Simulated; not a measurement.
# SrHfO3 (model cell, started as cubic perovskite with Hf in the octahedra): a soft mode frozen in, part 2 of 3

Which phase does SrHfO3 (model cell, started as cubic perovskite with Hf in the octahedra) fall into along its unstable mode, and how much energy does it gain?

DFT PBEsol, scalar-relativistic, plane waves, PAW; PAW set soft_1.

So far, highest frequency on the path or at a solved wavevector (cm⁻¹): step 2 (phonons on a q mesh) 866. Also lowest frequency on the path (cm⁻¹): step 2 -176.

The structure was built from a prototype and need not be the compound's stable phase.

**3. The mode frozen in, largest atomic shift 0 Å**

The mode followed lies at q = (0.25, -0.5, -0.5) with frequency 169.7i cm⁻¹, one of the unstable modes though not the softest. At small amplitude the distorted cell has space group no. 140 by a symmetry search on the positions. The undistorted cell that holds it gives the zero of energy on the same k mesh.

System of this step: SrHfO3 (model cell, started as cubic perovskite with Hf in the octahedra). It takes space group Pm-3m (No. 221, cubic). The conventional cell has a = 4.106 Å, b = 4.106 Å, c = 4.106 Å, α = 90.00°, β = 90.00°, γ = 90.00°. Nearest to Sr lie 12 O at 2.90 Å. Nearest to Hf lie 6 O at 2.05 Å. Nearest to O lie 2 Hf at 2.05 Å and 4 Sr at 2.90 Å. O has 2 Hf at 2.05 Å and 4 Sr at 2.90 Å nearest. Farther neighbours and most contacts between anions are not listed.

input.yaml

```yaml
crystal:
  lattice:
    - [0.0, -4.1062838629, -4.1062838629]
    - [0.0, -4.1062838629, 4.1062838629]
    - [-8.2125677258, -4.1062838629, 0.0]
  atoms:
    - { symbol: Sr, position: [0.0, 0.0, 0.0] }
    - { symbol: Sr, position: [0.5, 0.5, 0.0] }
    - { symbol: Sr, position: [0.75, 0.75, 0.5] }
    - { symbol: Sr, position: [0.25, 0.25, 0.5] }
    - { symbol: Hf, position: [0.375, 0.875, 0.25] }
    - { symbol: Hf, position: [0.875, 0.375, 0.25] }
    - { symbol: Hf, position: [0.125, 0.625, 0.75] }
    - { symbol: Hf, position: [0.625, 0.125, 0.75] }
    - { symbol: O, position: [0.125, 0.125, 0.25] }
    - { symbol: O, position: [0.625, 0.625, 0.25] }
    - { symbol: O, position: [0.875, 0.875, 0.75] }
    - { symbol: O, position: [0.375, 0.375, 0.75] }
    - { symbol: O, position: [0.125, 0.625, 0.25] }
    - { symbol: O, position: [0.625, 0.125, 0.25] }
    - { symbol: O, position: [0.875, 0.375, 0.75] }
    - { symbol: O, position: [0.375, 0.875, 0.75] }
    - { symbol: O, position: [0.25, 0.75, 0.5] }
    - { symbol: O, position: [0.75, 0.25, 0.5] }
    - { symbol: O, position: [0.0, 0.5, 1.0] }
    - { symbol: O, position: [0.5, 0.0, 1.0] }
kpoints:
  mp_grid: { grid: [4, 4, 4] }
hamiltonian:
  xc: pbesol
  pseudopotentials: { kind: paw, paw: { folder: soft_1 }, xc_functional: pbe }
scf:
  occupations: { method: gaussian, width: 0.02 }
output:
  forces: true
  stress: true
  eigenvalues: true
```

The run is started by

```console
$ dft run input.yaml --threads 8 --pin off --max-ram 16384MiB --backend cpu --events-out ev --progress --plain --runs-dir out
```

Numbers of over 12 decimals in the logs are rounded to 6 here.

Output:

```text
[...]
Crystal: 20 atoms, lattice volume = 276.954 Å³
Basis set: ecut = 420 eV, 5419 PW (Γ), exchange–correlation on 80×80×128 points (8 copies of the dense FFT grid, shifted against one another)
Bands: 130, of which v1, the nominal top of the filled ones, is band 108 counted from 1 (107 counted from 0)
Symmetry: 64 space group operations
[...]
k-points: 13 of 64
[...]
k-point 0: bands = [... 104 lower, 10.1690, 10.1690, 10.3090, 10.3090, 14.0688, 14.0688, 14.0688, 14.6441, ... 13 higher]
  k-point 1: bands = [... 104 lower, 10.1896, 10.1896, 10.2838, 10.3347, 14.1370, 14.4582, 14.4582, 14.5381, ... 13 higher]
  k-point 2: bands = [... 104 lower, 10.2734, 10.3451, 10.3451, 10.3452, 14.3197, 14.3197, 15.3858, 15.3858, ... 13 higher]
  k-point 12: bands = [... 104 lower, 9.8537, 9.8537, 10.1658, 10.1658, 14.9930, 14.9930, 16.5777, 16.5777, ... 13 higher]
[key lines of the parts left out:]
SCF converged after 11 iterations
Free energy (F): -83131.121236 eV
Fermi energy:    12.206974 eV
P = ⅓ Tr σ = -0.0042 GPa (-0.042 kbar)
```

Elapsed: 7.7 s, on 8 threads of Intel Xeon at 2.70GHz, shared host; peak memory 1.7 GiB; 53 s of CPU time.

This step gave:

```yaml
pressure: -0.004214 GPa
energy_from_the_undistorted_cell: 0 meV/atom
```

At this level the gap is 3.72 eV on the k-mesh of the self-consistent run, which can miss the band edges.

**4. The mode frozen in, largest atomic shift 0.45 Å**

The atoms are moved along the unstable eigenvector, the largest shift by 0.45 Å, with the cell fixed.

input.yaml, as its differences from that of step 3:

```diff
@@ -14,10 +14,10 @@
     - { symbol: Hf, position: [0.625, 0.125, 0.75] }
-    - { symbol: O, position: [0.125, 0.125, 0.25] }
-    - { symbol: O, position: [0.625, 0.625, 0.25] }
-    - { symbol: O, position: [0.875, 0.875, 0.75] }
-    - { symbol: O, position: [0.375, 0.375, 0.75] }
-    - { symbol: O, position: [0.125, 0.625, 0.25] }
-    - { symbol: O, position: [0.625, 0.125, 0.25] }
-    - { symbol: O, position: [0.875, 0.375, 0.75] }
-    - { symbol: O, position: [0.375, 0.875, 0.75] }
+    - { symbol: O, position: [0.0702059313, 0.0702059313, 0.25] }
+    - { symbol: O, position: [0.6797940687, 0.6797940687, 0.25] }
+    - { symbol: O, position: [0.9297940687, 0.9297940687, 0.75] }
+    - { symbol: O, position: [0.3202059313, 0.3202059313, 0.75] }
+    - { symbol: O, position: [0.1797940687, 0.5702059313, 0.25] }
+    - { symbol: O, position: [0.5702059313, 0.1797940687, 0.25] }
+    - { symbol: O, position: [0.8202059313, 0.4297940687, 0.75] }
+    - { symbol: O, position: [0.4297940687, 0.8202059313, 0.75] }
     - { symbol: O, position: [0.25, 0.75, 0.5] }
```

Output:

```text
[...]
Crystal: 20 atoms, lattice volume = 276.954 Å³
Basis set: ecut = 420 eV, 5419 PW (Γ), exchange–correlation on 80×80×128 points (8 copies of the dense FFT grid, shifted against one another)
Bands: 130, of which v1, the nominal top of the filled ones, is band 108 counted from 1 (107 counted from 0)
Symmetry: 16 space group operations
[...]
k-points: 13 of 64
[...]
k-point 0: bands = [... 104 lower, 9.8813, 9.9849, 10.0157, 10.0157, 13.9533, 13.9533, 14.3453, 14.7641, ... 13 higher]
  k-point 1: bands = [... 104 lower, 9.9444, 9.9444, 9.9935, 9.9935, 14.2959, 14.2959, 14.3957, 14.6891, ... 13 higher]
  k-point 2: bands = [... 104 lower, 9.9547, 9.9547, 10.1054, 10.1054, 14.5189, 14.5423, 14.9519, 14.9519, ... 13 higher]
  k-point 12: bands = [... 104 lower, 9.6390, 9.6390, 9.9469, 9.9469, 14.7821, 14.7821, 15.9719, 15.9719, ... 13 higher]
[key lines of the parts left out:]
SCF converged after 11 iterations
Free energy (F): -83131.669671 eV
Fermi energy:    12.029342 eV
P = ⅓ Tr σ = -3.3204 GPa (-33.204 kbar)
```

It took 7.2 s on 8 threads; peak memory 1.7 GiB.

This step gave:

- pressure: -3.320 GPa
- gap on the k-mesh: 3.848 eV
- energy from the undistorted cell: -27.42 meV/atom

The energy, extrapolated to zero smearing, is -27.42 meV/atom against the undistorted cell.

The run ends at a pressure of -3.32 GPa, with forces up to 0.11 eV/Å.

**5. Energy along the mode, all amplitudes (two of the runs are shown above)**

An imaginary frequency means negative curvature, so the energy should fall and then rise again as anharmonic terms take over.

This step gave:

```
depth at the lowest point sampled  : 27.42 meV/atom
largest atomic shift at that point : 0.45 Å
```

Table of energy from the parent by largest atomic shift:

| largest atomic shift (Å) | energy from the parent (meV/atom) |
| --- | --- |
| 0.000 | 0 |
| 0.040 | -0.54 |
| 0.080 | -2.12 |
| 0.140 | -6.21 |
| 0.220 | -13.8 |
| 0.320 | -23.6 |
| 0.450 | -27.4 |
| 0.600 | -0.548 |

Displacement at unit largest shift by atom:

| atom | x (Å) | y (Å) | z (Å) | size |
| --- | --- | --- | --- | --- |
| Sr1 | 0.00 | 0.00 | 0.00 | 0.00 |
| Sr2 | 0.00 | 0.00 | 0.00 | 0.00 |
| Sr3 | 0.00 | 0.00 | 0.00 | 0.00 |
| Sr4 | 0.00 | 0.00 | 0.00 | 0.00 |
| Hf5 | 0.00 | 0.00 | 0.00 | 0.00 |
| Hf6 | 0.00 | 0.00 | 0.00 | 0.00 |
| Hf7 | 0.00 | 0.00 | 0.00 | 0.00 |
| Hf8 | 0.00 | 0.00 | 0.00 | 0.00 |
| O9 | 0.00 | 1.00 | 0.00 | 1.00 |
| O10 | 0.00 | -1.00 | 0.00 | 1.00 |
| O11 | 0.00 | -1.00 | 0.00 | 1.00 |
| O12 | 0.00 | 1.00 | 0.00 | 1.00 |
| O13 | 0.00 | 0.00 | -1.00 | 1.00 |
| O14 | 0.00 | 0.00 | 1.00 | 1.00 |
| O15 | 0.00 | 0.00 | 1.00 | 1.00 |
| O16 | 0.00 | 0.00 | -1.00 | 1.00 |
| O17 | 0.00 | 0.00 | 0.00 | 0.00 |
| O18 | 0.00 | 0.00 | 0.00 | 0.00 |
| O19 | 0.00 | 0.00 | 0.00 | 0.00 |
| O20 | 0.00 | 0.00 | 0.00 | 0.00 |

The lowest of the steps tried is at 0.45 Å, 27.4 meV/atom below the parent; the bottom of the well need not coincide with a step.

**6. Relaxation from the frozen mode**

Starting from the lowest point found, all atoms and the cell are let go, so that strain and other modes of the same symmetry can join in.

input.yaml, as its differences from that of step 4:

```diff
@@ -32,3 +32,3 @@
 scf:
-  occupations: { method: gaussian, width: 0.02 }
+  occupations: { method: fixed }
 output:
@@ -37 +37,6 @@
   eigenvalues: true
+relax:
+  adjacent_minimum: "off"
+  f_tol: 0.002
+  max_steps: 120
+  cell: { stress_tol: 0.03 }
```

Output:

```text
[...]
Crystal: 20 atoms, lattice volume = 276.954 Å³
Basis set: ecut = 420 eV, 5419 PW (Γ), exchange–correlation on 80×80×128 points (8 copies of the dense FFT grid, shifted against one another)
Bands: 130, of which v1, the nominal top of the filled ones, is band 108 counted from 1 (107 counted from 0)
Symmetry: 16 space group operations
[...]
k-points: 13 of 64
[...]
SCF iter   1: F=—  HF=-83136.528545 eV  |F-HF|=—  |Δ(HF+E_count)|=         —  Δρ=9.24e-2  dr2=1.89e1  ethr=3.10e-3  ⟨swp⟩=5.1  Hψ=5672  notcnv=0  defer=236
[...]
SCF iter  11: F=-83131.669671 eV  HF=-83131.669671 eV  |F-HF|=5.25e-9  |Δ(HF+E_count)|=   6.58e-8  Δρ=2.58e-6  dr2=1.81e-8  ethr=4.63e-11  ⟨swp⟩=18.4  Hψ=11786  notcnv=0
SCF 1 converged in 11 iterations: F = -83131.669671 eV  dr2 = 1.81e-8
[...]
relax step   1: F+E_penalty+E_count = -83131.66967100 eV  Δ(F+E_penalty+E_count) = +0.000e0 eV  max|allowed force component| = 1.076e-1 eV/Å  Δτ_max = 0.0000 Å  P = -3.320 GPa  Ω = 276.954 Å³  (11 SCF iters, dr2 threshold 1.00e-7 eV, accepted)
Crystal: 20 atoms, lattice volume = 267.895 Å³
Basis set: ecut = 420 eV, 5235 PW (Γ), exchange–correlation on 80×80×128 points (8 copies of the dense FFT grid, shifted against one another)
[...]
iter 1 solved again at ethr=1.82e-5 eV; its pass at ethr=3.10e-3 eV (dr2=3.94e-2 eV) is discarded
[...]
SCF iter   7: F=-83131.808726 eV  HF=-83131.808726 eV  |F-HF|=4.85e-8  |Δ(HF+E_count)|=   2.90e-7  Δρ=1.62e-5  dr2=6.01e-7  ethr=6.68e-10  ⟨swp⟩=6.2  Hψ=7270  notcnv=0
SCF 2 converged in 7 iterations: F = -83131.808726 eV  dr2 = 6.01e-7
relax step   2: F+E_penalty+E_count = -83131.80872621 eV  Δ(F+E_penalty+E_count) = -1.391e-1 eV  max|allowed force component| = 4.515e-2 eV/Å  Δτ_max = 0.0187 Å  P = +1.869 GPa  Ω = 267.895 Å³  energy of the carried Pulay correction = +2.163e-2 eV  (7 SCF iters, dr2 threshold 2.00e-6 eV, accepted)
Crystal: 20 atoms, lattice volume = 270.595 Å³
Basis set: ecut = 420 eV, 5315 PW (Γ), exchange–correlation on 80×80×128 points (8 copies of the dense FFT grid, shifted against one another)
[...]
SCF iter   6: F=-83131.820361 eV  HF=-83131.820361 eV  |F-HF|=2.87e-8  |Δ(HF+E_count)|=   2.73e-6  Δρ=9.04e-6  dr2=1.93e-7  ethr=9.26e-10  ⟨swp⟩=13.9  Hψ=11453  notcnv=0
SCF 3 converged in 6 iterations: F = -83131.820361 eV  dr2 = 1.93e-7
relax step   3: F+E_penalty+E_count = -83131.82036114 eV  Δ(F+E_penalty+E_count) = -1.163e-2 eV  max|allowed force component| = 1.281e-2 eV/Å  Δτ_max = 0.0042 Å  P = +0.079 GPa  Ω = 270.595 Å³  energy of the carried Pulay correction = +1.511e-2 eV  (6 SCF iters, dr2 threshold 2.00e-6 eV, accepted)
[...]
relax step   4: F+E_penalty+E_count = -83131.81926451 eV  Δ(F+E_penalty+E_count) = +1.097e-3 eV  max|allowed force component| = 2.900e-2 eV/Å  Δτ_max = 0.0122 Å  P = +0.202 GPa  Ω = 270.677 Å³  energy of the carried Pulay correction = +1.491e-2 eV  (6 SCF iters, dr2 threshold 3.62e-7 eV, rejected (line search))
[...]
relax step   5: F+E_penalty+E_count = -83131.82048281 eV  Δ(F+E_penalty+E_count) = -1.217e-4 eV  max|allowed force component| = 4.081e-3 eV/Å  Δτ_max = 0.0026 Å  P = +0.001 GPa  Ω = 270.745 Å³  energy of the carried Pulay correction = +1.475e-2 eV  (10 SCF iters, accepted)
[...]
relax step   6: F+E_penalty+E_count = -83131.82049699 eV  Δ(F+E_penalty+E_count) = -1.418e-5 eV  max|allowed force component| = 6.305e-4 eV/Å  Δτ_max = 0.0002 Å  P = +0.000 GPa  Ω = 270.740 Å³  energy of the carried Pulay correction = +1.476e-2 eV  (5 SCF iters, dr2 threshold 1.04e-9 eV, accepted)
[...]
relax step   7: F+E_penalty+E_count = -83131.80898169 eV  Δ(F+E_penalty+E_count) = +1.152e-2 eV  max|allowed force component| = 6.856e-4 eV/Å  Δτ_max = 0.0000 Å  P = -0.087 GPa  Ω = 270.740 Å³  stress off target by 1.26e-1 GPa  SCF on the basis re-selected at this cell (its energy is not comparable with the rows above)  (7 SCF iters)
[...]
relax step   8: F+E_penalty+E_count = -83131.80944472 eV  Δ(F+E_penalty+E_count) = -4.630e-4 eV  max|allowed force component| = 1.346e-4 eV/Å  Δτ_max = 0.0010 Å  P = -0.001 GPa  Ω = 270.578 Å³  energy of the carried Pulay correction = +3.827e-4 eV  (5 SCF iters, dr2 threshold 3.96e-8 eV, accepted)
[...]
SCF iter   1: F=—  HF=-83131.809159 eV  |F-HF|=—  |Δ(HF+E_count)|=         —  Δρ=7.87e-6  dr2=7.32e-8  ethr=4.44e-7  ⟨swp⟩=4.0  Hψ=10637  notcnv=0  defer=259
eigensolver tolerance schedule: the retry pair's looser diagonalisation over-reported the residual by 13102.61 of it (diagonalisation noise at an unbounded share of the residual, at the tolerance the schedule requests for it); recorded, not acted on — ethr = c·dr2/N_el stays at c = 1.0e-1
[...]
SCF iter   2: F=—  HF=-83131.809098 eV  |F-HF|=—  |Δ(HF+E_count)|=   6.16e-5  Δρ=3.33e-6  dr2=1.76e-8  ethr=3.39e-11  ⟨swp⟩=4.1  Hψ=4767  notcnv=0  defer=258
[...]
SCF iter   5: F=-83131.809098 eV  HF=-83131.809098 eV  |F-HF|=4.37e-11  |Δ(HF+E_count)|=  2.91e-11  Δρ=1.54e-7  dr2=3.72e-11  ethr=1.00e-12  ⟨swp⟩=18.0  Hψ=12372  notcnv=0
SCF 9 converged in 5 iterations: F = -83131.809098 eV  dr2 = 3.72e-11
relax step   9: F+E_penalty+E_count = -83131.80909774 eV  Δ(F+E_penalty+E_count) = +3.470e-4 eV  max|allowed force component| = 1.383e-4 eV/Å  Δτ_max = 0.0000 Å  P = -0.002 GPa  Ω = 270.578 Å³  stress off target by 3.89e-3 GPa  SCF on the basis re-selected at this cell (its energy is not comparable with the rows above)  (5 SCF iters)
[...]
SCF converged after 5 iterations
Free energy (F): -83131.809098 eV
[...]
Internal energy: -83131.809098 eV  (E = F + TS)
E sigma→0 (E₀):  -83131.809098 eV
Fermi energy:    10.404915 eV
[...]
--- Forces (eV/Å), atoms counted from 1 ---
  atom   1  Sr     0.00000000     0.00000000     0.00000000
  atom   2  Sr     0.00000000    -0.00000000     0.00000000
  atom   3  Sr    -0.00000000    -0.00000000    -0.00000000
  atom   4  Sr     0.00000000     0.00000000     0.00000000
  atom   5  Hf     0.00001271     0.00000000    -0.00000000
  atom   6  Hf     0.00001271    -0.00000000     0.00000000
  atom   7  Hf    -0.00001271     0.00000000    -0.00000000
  atom   8  Hf    -0.00001271    -0.00000000     0.00000000
  atom   9  O     -0.00005388     0.00013831     0.00000000
  atom  10  O     -0.00005388    -0.00013831    -0.00000000
  atom  11  O      0.00005388    -0.00013831    -0.00000000
  atom  12  O      0.00005388     0.00013831     0.00000000
  atom  13  O     -0.00005388     0.00000000    -0.00013831
  atom  14  O     -0.00005388     0.00000000     0.00013831
  atom  15  O      0.00005388    -0.00000000     0.00013831
  atom  16  O      0.00005388    -0.00000000    -0.00013831
  atom  17  O     -0.00000000    -0.00000000     0.00000000
  atom  18  O      0.00000000     0.00000000    -0.00000000
  atom  19  O     -0.00000000    -0.00000000    -0.00000000
  atom  20  O      0.00000000    -0.00000000     0.00000000
  max |Σ_I F_I| component: 9.49e-19 eV/Å
--- Stress (GPa, compression-positive) ---
        0.000540      -0.000000       0.000000
       -0.000000      -0.003894       0.000000
        0.000000       0.000000      -0.003894
  P = ⅓ Tr σ = -0.0024 GPa (-0.024 kbar)
--- Band table (eV; the first three rows and the last of 13) ---
  k-point 0: bands = [... 104 lower, 10.2728, 10.2962, 10.3938, 10.3938, 14.2753, 14.2753, 14.8284, 15.2269, ... 18 higher]
  k-point 1: bands = [... 104 lower, 10.2884, 10.2884, 10.3681, 10.3681, 14.6079, 14.6079, 14.8767, 15.1559, ... 18 higher]
  k-point 2: bands = [... 104 lower, 10.3409, 10.3409, 10.4049, 10.4049, 14.9961, 15.0148, 15.2486, 15.2486, ... 18 higher]
  k-point 12: bands = [... 104 lower, 10.0237, 10.0237, 10.2273, 10.2273, 15.1483, 15.1483, 16.4850, 16.4850, ... 18 higher]
--- Relaxed structure (7 steps of the walk, 6 accepted, 2 SCFs on fresh bases) ---
  F+E_penalty+E_count = -83131.80909774 eV   max|allowed force component| = 1.383e-4 eV/Å   (the final SCF, on the basis selected at the relaxed cell)
  cell:  # Å, volume = 270.5780 Å³
    - [0, -4.042637, -4.042637]
    - [0, -4.042637, 4.042637]
    - [-8.278145, -4.042637, 0]
  atoms:
    - { symbol: Sr, position: [0, 0, 0] }
    - { symbol: Sr, position: [0.500000, 0.500000, 0] }
    - { symbol: Sr, position: [0.750000, 0.750000, 0.5] }
    - { symbol: Sr, position: [0.250000, 0.250000, 0.5] }
    - { symbol: Hf, position: [0.374828, 0.874828, 0.250345] }
    - { symbol: Hf, position: [0.874828, 0.374828, 0.250345] }
    - { symbol: Hf, position: [0.125172, 0.625172, 0.749655] }
    - { symbol: Hf, position: [0.625172, 0.125172, 0.749655] }
    - { symbol: O, position: [0.068425, 0.068425, 0.250502] }
    - { symbol: O, position: [0.681074, 0.681074, 0.250502] }
    - { symbol: O, position: [0.931575, 0.931575, 0.749498] }
    - { symbol: O, position: [0.318926, 0.318926, 0.749498] }
    - { symbol: O, position: [0.181074, 0.568425, 0.250502] }
    - { symbol: O, position: [0.568425, 0.181074, 0.250502] }
    - { symbol: O, position: [0.818926, 0.431575, 0.749498] }
    - { symbol: O, position: [0.431575, 0.818926, 0.749498] }
    - { symbol: O, position: [0.250000, 0.75, 0.5] }
    - { symbol: O, position: [0.75, 0.250000, 0.5] }
    - { symbol: O, position: [-5.551115123125783e-17, 0.5, 1.0] }
    - { symbol: O, position: [0.5, -5.551115123125783e-17, 1.0] }
```

Elapsed: 60 s, on 8 threads; peak memory 1.7 GiB; 6.8 min of CPU time.

[end of part 2 of 3]

[Logs are printed without paths, hosts, clocks, repeated set-up lines and the standing remarks that a program may print on its own settings, such as how far it seeks lower states.]

[Hosts, paths, dates, database ids (printed as entryN), source tags and the programs' standing remarks are cut or masked in the printed files.]
